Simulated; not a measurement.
# Simulated STM of Au(100)-(3x1) missing row, part 3 of 3

What would an STM show on Au(100)-(3x1) missing row at several biases?

Plane-wave DFT, PBE, built-in PAW (the session's first sound run).

So far, work function, upper face (eV): step 2 (relaxing the slab) 4.98.

## (3) Images and spectra (continued)

Level of this step: plane-wave DFT, PBE, built-in PAW; Tersoff-Hamann images.

Band density in the ca plane at fractional y = 0.500, with atoms of Au within 0.2 Å of it.

Ten steps, logarithmic in the rise over the least value, from '0' (0.00 × 1e-2 Å⁻³) to '9' (9.40 × 1e-2 Å⁻³), each cell a mean:
```
00000001234566544444444445544455554321000000
00000001245677754344443467655455543211000000
00000001346778864333333588875544443210000000
00000001346779985333344689975544332110000000
00000001346778874333445799865443221100000000
00000001245667754344445678765432111000000000
00000001234566544444444556655432100000000000
00000001234555544444444455554321100000000000
00000001234566654444444566665432110000000000
00000001245677764334445788765432211000000000
00000001346779875333345799865443221100000000
00000001346779985333334689975544332110000000
00000001346778864334433588875555443210000000
00000001245667654344443466654455544211000000
00000001234566544444444445544455554321000000
00000001234555544444444454444455554321000000
00000001235666654344445666644455554321000000
00000001245678864333446888863444443211000000
00000001346779975333456899863334433210000000
00000001246779975333456899963344433210000000
00000001245678764333446788853445543211000000
00000001234566654344445565544455554321000000
00000001234555544444444444444455554321000000
```
Columns run along c (16.0 Å, from fractional 0.16 to 0.85 of the cell), rows up along a (8.7 Å). Atoms in or near the plane, at fractional coordinates: Au at (0.37, 0.17), Au at (0.37, 0.50), Au at (0.37, 0.83), Au at (0.55, 0.17), Au at (0.55, 0.51), Au at (0.55, 0.83).

Band density in the ca plane at fractional y = 0.500, with atoms of Au within 0.2 Å of it.

Ten steps, logarithmic in the rise over the least value, from '0' (0.00 Å⁻³) to '9' (0.63 Å⁻³), each cell a mean:
```
00000000112344432222222344432233332100000000
00000000123577753122212578753233322100000000
00000000124689874211113689974222221100000000
00000000134679975211124799975322111000000000
00000000124689974211124799974321100000000000
00000000123578863122224689864211000000000000
00000000112445542222222455543210000000000000
00000000112333322222222233332110000000000000
00000000123455542222222456643210000000000000
00000000124578863112224789864211000000000000
00000000134689974211124899874321110000000000
00000000134679975211123689985322211000000000
00000000124689874211112689974222221100000000
00000000123567652122212467653233322100000000
00000000112344432222222244322233332100000000
00000000112344432222222333322233332100000000
00000000123467653122223566532233322100000000
00000000124689974111225788852222221100000000
00000000135789985211135899863112221100000000
00000000134789985211135899963112221100000000
00000000124689874111224788852222221100000000
00000000123456642122223455532233322100000000
00000000112333322222222233222333332100000000
```
Columns run along c (16.0 Å, from fractional 0.16 to 0.85 of the cell), rows up along a (8.7 Å). Atoms in or near the plane, at fractional coordinates: Au at (0.37, 0.17), Au at (0.37, 0.50), Au at (0.37, 0.83), Au at (0.55, 0.17), Au at (0.55, 0.51), Au at (0.55, 0.83).

By hand: a state at energy E under a flat barrier decays with κ = 0.512 √(barrier in eV) Å⁻¹. For the window at +0.3 V the mean barrier is 4.99 − (+0.15) = 4.84 eV, so κ = 1.13 Å⁻¹ for states at the zone centre; the fit gives 1.15 Å⁻¹. It is larger, as for states with momentum along the surface, which decay faster.

Over the biases and setpoints the corrugation runs from 0.68 to 1.5 Å.

## (4) The same run with other settings

A run with a changed input: it repeats the earlier run that gave the images with kpoints.mp_grid.grid from [8, 20, 1] to [2, 5, 1]; its output block differs too.

The input, input.yaml:

```yaml
crystal:
  lattice:
    - [8.6549870017, 0.0, 0.0]
    - [0.0, 2.8849956672, 0.0]
    - [0.0, 0.0, 23.12]
  atoms:
    - { symbol: Au, position: [0.1666666667, 0.5, 0.3676470588] }
    - { symbol: Au, position: [0.5000000017, 0.5, 0.3676470588] }
    - { symbol: Au, position: [0.8333333317, 0.5, 0.3676470588] }
    - { symbol: Au, position: [1.7e-09, 0.0, 0.4558823529] }
    - { symbol: Au, position: [0.3333333317, 0.0, 0.4558823529] }
    - { symbol: Au, position: [0.6666666667, 0.0, 0.4558823529] }
    - { symbol: Au, position: [0.1666666667, 0.5, 0.5454026963] }
    - { symbol: Au, position: [0.507366701, 0.5, 0.5512812602] }
    - { symbol: Au, position: [0.8259666323, 0.5, 0.5512812602] }
    - { symbol: Au, position: [0.001095359, 0.0, 0.6351594964] }
    - { symbol: Au, position: [0.3322379744, 0.0, 0.6351594964] }
kpoints:
  mp_grid: { grid: [2, 5, 1] }
hamiltonian:
  xc: pbe
scf:
  occupations: { method: fermi_dirac, width: 0.05 }
  convergence: { dr2_threshold: 1.0e-09 }
  n_extra_bands: 23
efield:
  axis: 3
  dipole_correction: true
  ramp_position: 0.97
  ramp_width: 0.06
output:
  band_densities: [{ e_range: [-1.0, 0] }, { e_range: [0, 1.0] }]
  write_potential: true
  write_density: true
  volumetric_format: npy
```

On the command line:

```console
dft run input.yaml --threads 4 --pin off --max-ram 6144MiB --backend cpu --events-out ev --progress --plain --runs-dir out
```

Numbers of over 12 decimals in the logs are rounded to 6 here.

The program printed:

```text
[...]
Crystal: 11 atoms, lattice volume = 577.297 Å³
Basis set: ecut = 420 eV, 11301 PW (Γ)
Bands: 128, of which v1, the nominal top of the filled ones, is band 105 counted from 1 (104 counted from 0)
Symmetry: 4 space group operations
[...]
k-points: 6 of 10
[...]
SCF iter   1: F=—  HF=-144639.827094 eV  |F-HF|=—  |Δ(HF+E_count)|=         —  Δρ=3.68e-3  dr2=3.66e-1  ethr=1.77e-3  p=0.014 e·Å  D=4.30e-3 V/Å  ΔV_dip=-0.10 eV  dr2_dipole=3.61e-4  V_vac-E_F(+/−)=4.89/4.99 eV  ⟨swp⟩=7.0  Hψ=3119  notcnv=0  defer=35
[...]
SCF iter  11: F=-144639.806911 eV  HF=-144639.806911 eV  |F-HF|=5.82e-11  |Δ(HF+E_count)|=   1.09e-8  Δρ=2.13e-7  dr2=4.26e-10  ethr=1.00e-12  p=0.011 e·Å  D=3.34e-3 V/Å  ΔV_dip=-0.08 eV  dr2_dipole=1.01e-10  V_vac-E_F(+/−)=5.17/5.25 eV  ⟨swp⟩=17.2  Hψ=3390  notcnv=0
SCF 1 converged in 11 iterations: F = -144639.806911 eV  dr2 = 4.26e-10
[...]
SCF converged after 11 iterations
Free energy (F): -144639.806911 eV
[...]
Internal energy: -144639.776323 eV  (E = F + TS)
E sigma→0 (E₀):  -144639.791617 eV
Entropy (-TS):   -0.030587 eV (-2.781 meV/atom)
Fermi energy:    3.047165 eV
Dipole field:    D = 0.003346 V/Å  (p = 0.010674 e·Å, saw-weighted, corrected)
Work function:   Φ+ = 5.1679 eV   Φ− = 5.2452 eV
[...]
--- Band table (eV; the first three rows and the last of 6) ---
  k-point 0: bands = [... 101 lower, 1.4509, 1.4751, 1.5233, 1.6136, 1.6571, 2.8930, 3.1219, 3.8379, ... 19 higher]
  k-point 1: bands = [... 101 lower, 1.5095, 1.5737, 1.8731, 2.2875, 2.6746, 4.0496, 4.1245, 5.0522, ... 19 higher]
  k-point 2: bands = [... 101 lower, 2.6753, 2.7375, 3.7286, 4.2183, 4.7469, 5.4013, 6.0462, 6.1741, ... 19 higher]
  k-point 5: bands = [... 101 lower, 2.6087, 3.0408, 4.4211, 4.8437, 5.2682, 5.4952, 5.8694, 5.9706, ... 19 higher]
--- Band densities, each state counted as filled ---
  window                                       electrons  max residual (eV)  cut levels
  e_range: [-1, 0]                              3.800000             3.8e-6           0
  e_range: [0, 1]                               2.400000             1.9e-4           0
```

It took 8.6 s on 4 threads of AMD EPYC 9R14 (Zen 4), shared host; peak memory 1.7 GiB.

| quantity | this run | earlier run | difference |
| --- | --- | --- | --- |
| work function, upper face (eV) | 5.168 | 4.990 | 0.18 |
| work function, lower face (eV) | 5.245 | 5.061 | 0.18 |
| dipole along the normal (e·Å) | 0.01067 | 0.009781 | 8.9e-4 |
| decay constant at -1 V (Å⁻¹) | 1.237 | 1.264 | -0.027 |
| corrugation at -1 V, setpoint from 3 Å (Å) | 1.310 | 1.398 | -0.089 |
| decay constant at +1 V (Å⁻¹) | 1.141 | 1.124 | 0.017 |
| corrugation at +1 V, setpoint from 3 Å (Å) | 1.218 | 1.348 | -0.13 |

What moves beyond 0.01 in its unit (for the dipole 0.5 % and 5e-5 e·Å, for corrugations under 0.1 Å a tenth of their size): work function, lower face (+0.185 eV), dipole along the normal (+0.000892 e·Å), work function, upper face (+0.178 eV), corrugation at +1 V, setpoint from 3 Å (-0.13 Å) and corrugation at -1 V, setpoint from 3 Å (-0.0886 Å), among others.

The change shows in the results, which are not taken further.

## (5) Varying the input: basis.xc_grid = 4

Another changed input: it repeats the earlier run that gave the images with basis.xc_grid to 4; its output block differs too.

Edit input.yaml of step 4 so:

```diff
@@ -18,3 +18,3 @@
 kpoints:
-  mp_grid: { grid: [2, 5, 1] }
+  mp_grid: { grid: [8, 20, 1] }
 hamiltonian:
@@ -35 +35,3 @@
   volumetric_format: npy
+basis:
+  xc_grid: 4
```

The program printed:

```text
[...]
Crystal: 11 atoms, lattice volume = 577.297 Å³
Basis set: ecut = 420 eV, 11301 PW (Γ), exchange–correlation on 240×80×640 points (64 copies of the dense FFT grid, shifted against one another)
Bands: 128, of which v1, the nominal top of the filled ones, is band 105 counted from 1 (104 counted from 0)
Symmetry: 4 space group operations
[...]
k-points: 55 of 160
[...]
SCF iter   1: F=—  HF=-144639.734295 eV  |F-HF|=—  |Δ(HF+E_count)|=         —  Δρ=2.36e-3  dr2=3.23e-1  ethr=1.77e-3  p=0.014 e·Å  D=4.30e-3 V/Å  ΔV_dip=-0.10 eV  dr2_dipole=4.29e-4  V_vac-E_F(+/−)=4.68/4.78 eV  ⟨swp⟩=7.0  Hψ=28978  notcnv=0  defer=415
[...]
SCF iter  11: F=-144639.730136 eV  HF=-144639.730136 eV  |F-HF|=4.37e-10  |Δ(HF+E_count)|=   5.50e-9  Δρ=5.39e-8  dr2=2.94e-11  ethr=1.00e-12  p=0.010 e·Å  D=3.07e-3 V/Å  ΔV_dip=-0.07 eV  dr2_dipole=1.13e-15  V_vac-E_F(+/−)=4.99/5.06 eV  ⟨swp⟩=3.7  Hψ=16479  notcnv=0
SCF 1 converged in 11 iterations: F = -144639.730136 eV  dr2 = 2.94e-11
[...]
SCF converged after 11 iterations
an eigenvalue changed by more than its tolerance at an iteration that met the thresholds in force, so the SCF went on 1 time: the last check found none over its tolerance
Free energy (F): -144639.730136 eV
[...]
Internal energy: -144639.702833 eV  (E = F + TS)
E sigma→0 (E₀):  -144639.716484 eV
Entropy (-TS):   -0.027303 eV (-2.482 meV/atom)
Fermi energy:    3.236352 eV
Dipole field:    D = 0.003067 V/Å  (p = 0.009784 e·Å, saw-weighted, corrected)
Work function:   Φ+ = 4.9896 eV   Φ− = 5.0605 eV
[...]
--- Band table (eV; the first three rows and the last of 55) ---
  k-point 0: bands = [... 101 lower, 1.4271, 1.4827, 1.5086, 1.5756, 1.6007, 2.8907, 3.1178, 3.8171, ... 19 higher]
  k-point 1: bands = [... 101 lower, 1.4341, 1.5017, 1.5176, 1.6315, 1.6542, 3.0084, 3.1999, 3.9326, ... 19 higher]
  k-point 2: bands = [... 101 lower, 1.4400, 1.4641, 1.5282, 1.7613, 1.9495, 3.3028, 3.4141, 4.2259, ... 19 higher]
  k-point 54: bands = [... 101 lower, 3.8128, 3.8271, 4.4075, 4.5826, 4.7096, 5.2486, 5.8043, 5.8683, ... 19 higher]
--- Band densities, each state counted as filled ---
  window                                       electrons  max residual (eV)  cut levels
  e_range: [-1, 0]                              3.075000             1.6e-6           0
  e_range: [0, 1]                               3.637500             2.4e-4           0
```

Elapsed: 88 s, on 4 threads; peak memory 4.8 GiB.

Numbers from this step:

| Property | Result |
| --- | --- |
| dipole along the normal | 0.009784 e·Å |
| decay constant at -1 V | 1.263 Å⁻¹ |
| decay constant at +1 V | 1.123 Å⁻¹ |
| step between the vacuum levels | -0.07092 eV |

Tip height over the top atom over a1 and a2. Constant current at the density 1.132e-04 e/Å^3, sample bias -1 V.

Values in Å, 12 rows by 16 columns, each cell a mean:
```
3.22 3.20 3.17 3.17 3.20 3.21 3.16 3.03 2.77 2.40 2.01 2.05 2.46 2.81 3.04 3.17
3.21 3.19 3.16 3.16 3.19 3.20 3.15 3.01 2.76 2.38 2.00 2.04 2.44 2.80 3.03 3.16
3.19 3.17 3.14 3.14 3.18 3.19 3.14 3.00 2.74 2.36 1.97 2.02 2.42 2.78 3.02 3.15
3.17 3.15 3.12 3.12 3.16 3.17 3.12 2.98 2.72 2.34 1.95 1.99 2.40 2.76 3.00 3.13
3.16 3.14 3.10 3.11 3.14 3.16 3.10 2.96 2.70 2.32 1.93 1.98 2.38 2.74 2.98 3.12
3.15 3.13 3.09 3.10 3.14 3.15 3.10 2.96 2.69 2.31 1.92 1.97 2.37 2.73 2.97 3.11
3.16 3.13 3.10 3.10 3.14 3.15 3.10 2.96 2.70 2.31 1.93 1.97 2.37 2.74 2.98 3.11
3.17 3.15 3.11 3.12 3.15 3.17 3.11 2.97 2.71 2.33 1.94 1.99 2.39 2.75 2.99 3.12
3.18 3.16 3.13 3.13 3.17 3.18 3.13 2.99 2.73 2.35 1.96 2.01 2.41 2.77 3.01 3.14
3.20 3.18 3.15 3.15 3.19 3.20 3.15 3.01 2.75 2.38 1.99 2.03 2.44 2.79 3.03 3.16
3.21 3.20 3.16 3.17 3.20 3.21 3.16 3.02 2.77 2.39 2.00 2.05 2.45 2.81 3.04 3.17
3.22 3.20 3.17 3.17 3.21 3.22 3.16 3.03 2.77 2.40 2.01 2.06 2.46 2.81 3.05 3.18
```
Columns: a1 from 0 to 0.967; rows upwards: a2 from 0 to 0.95.

Tip height over the top atom over a1 and a2. Constant current at the density 2.770e-04 e/Å^3, sample bias +1 V.

Values in Å, 12 rows by 16 columns, each cell a mean:
```
3.22 3.21 3.18 3.18 3.21 3.22 3.16 3.02 2.76 2.40 2.04 2.08 2.46 2.80 3.04 3.17
3.21 3.20 3.17 3.17 3.20 3.21 3.15 3.01 2.75 2.39 2.03 2.07 2.44 2.79 3.03 3.16
3.20 3.19 3.16 3.16 3.19 3.19 3.14 2.99 2.74 2.37 2.01 2.05 2.43 2.78 3.01 3.15
3.18 3.17 3.14 3.14 3.17 3.18 3.12 2.98 2.71 2.35 1.99 2.03 2.40 2.75 2.99 3.13
3.17 3.16 3.13 3.13 3.16 3.17 3.11 2.96 2.70 2.33 1.97 2.01 2.39 2.74 2.98 3.12
3.16 3.15 3.12 3.13 3.15 3.16 3.10 2.95 2.69 2.32 1.97 2.00 2.38 2.73 2.97 3.11
3.17 3.15 3.12 3.13 3.16 3.16 3.10 2.96 2.69 2.32 1.97 2.01 2.38 2.73 2.98 3.11
3.18 3.16 3.14 3.14 3.17 3.17 3.11 2.97 2.71 2.34 1.98 2.02 2.40 2.75 2.99 3.13
3.19 3.18 3.15 3.15 3.18 3.19 3.13 2.99 2.73 2.36 2.00 2.04 2.42 2.77 3.00 3.14
3.21 3.20 3.17 3.17 3.20 3.20 3.15 3.00 2.75 2.38 2.02 2.06 2.44 2.79 3.02 3.16
3.22 3.21 3.18 3.18 3.21 3.21 3.16 3.02 2.76 2.40 2.04 2.08 2.45 2.80 3.03 3.17
3.22 3.21 3.18 3.19 3.21 3.22 3.16 3.02 2.77 2.40 2.04 2.08 2.46 2.81 3.04 3.17
```
Columns: a1 from 0 to 0.967; rows upwards: a2 from 0 to 0.95.

| quantity | this run | earlier run | difference |
| --- | --- | --- | --- |
| work function, upper face (eV) | 4.990 | 4.990 | -1.1e-6 |
| work function, lower face (eV) | 5.061 | 5.061 | 2.0e-5 |
| dipole along the normal (e·Å) | 0.009784 | 0.009781 | 2.9e-6 |
| decay constant at -1 V (Å⁻¹) | 1.263 | 1.264 | -8.0e-4 |
| corrugation at -1 V, setpoint from 3 Å (Å) | 1.398 | 1.398 | 1.0e-4 |
| decay constant at +1 V (Å⁻¹) | 1.123 | 1.124 | -9.2e-4 |
| corrugation at +1 V, setpoint from 3 Å (Å) | 1.348 | 1.348 | 8.1e-5 |

Nothing in the table moves by 0.01 in its unit (for the dipole 0.5 % and 5e-5 e·Å). The run took 11 SCF cycles against 10.

## (6) What came out

| Item | Value |
| --- | --- |
| work function | 4.99 eV |
| filled states, sample bias -0.3 V, setpoint the mean density at 3 Å | corrugation 1.5 Å, highest over Au |
| filled states, sample bias -0.3 V, setpoint the mean density at 4.5 Å | corrugation 0.89 Å, highest 0.9 Å off the nearest upper atom (Au) |
| filled states, sample bias -1 V, setpoint the mean density at 3 Å | corrugation 1.4 Å, highest over Au |
| filled states, sample bias -1 V, setpoint the mean density at 4.5 Å | corrugation 0.84 Å, highest 0.7 Å off the nearest upper atom (Au) |
| filled states, sample bias -2 V, setpoint the mean density at 3 Å | corrugation 1.4 Å, highest over Au |
| filled states, sample bias -2 V, setpoint the mean density at 4.5 Å | corrugation 0.80 Å, highest 1.0 Å off the nearest upper atom (Au) |
| empty states, sample bias +0.3 V, setpoint the mean density at 3 Å | corrugation 1.4 Å, highest over Au |
| empty states, sample bias +0.3 V, setpoint the mean density at 4.5 Å | corrugation 0.68 Å, highest over Au |
| empty states, sample bias +1 V, setpoint the mean density at 3 Å | corrugation 1.3 Å, highest over Au |
| empty states, sample bias +1 V, setpoint the mean density at 4.5 Å | corrugation 0.74 Å, highest 1.4 Å off the nearest upper atom (Au) |
| empty states, sample bias +2 V, setpoint the mean density at 3 Å | corrugation 1.4 Å, highest over Au |
| empty states, sample bias +2 V, setpoint the mean density at 4.5 Å | corrugation 0.74 Å, highest 0.7 Å off the nearest upper atom (Au) |

**Reading.** The bright spots lie over Au or, by bias and height, over a point to the side of Au in the filled states and over Au or, by bias and height, over a site between the upper atoms or, by bias and height, over a point to the side of Au in the empty states, with corrugations from 0.68 to 1.5 Å. Between 3 and 5 Å the density falls as exp(−2κz) with κ from 1.05 to 1.30 Å⁻¹, so the current drops by a factor of 8.1 to 14 per ångström. The Tersoff-Hamann model takes an s-wave tip and leaves out forces between tip and sample. The in-plane cell was held at the value typed in, not relaxed. Spin-orbit coupling is left out, which matters for the bands of elements this heavy.

[Logs are printed without paths, hosts, clocks, repeated set-up lines and the standing remarks that a program may print on its own settings, such as how far it seeks lower states.]

[Hosts, paths, dates, database ids (printed as entryN), source tags and the programs' standing remarks are cut or masked in the printed files.]
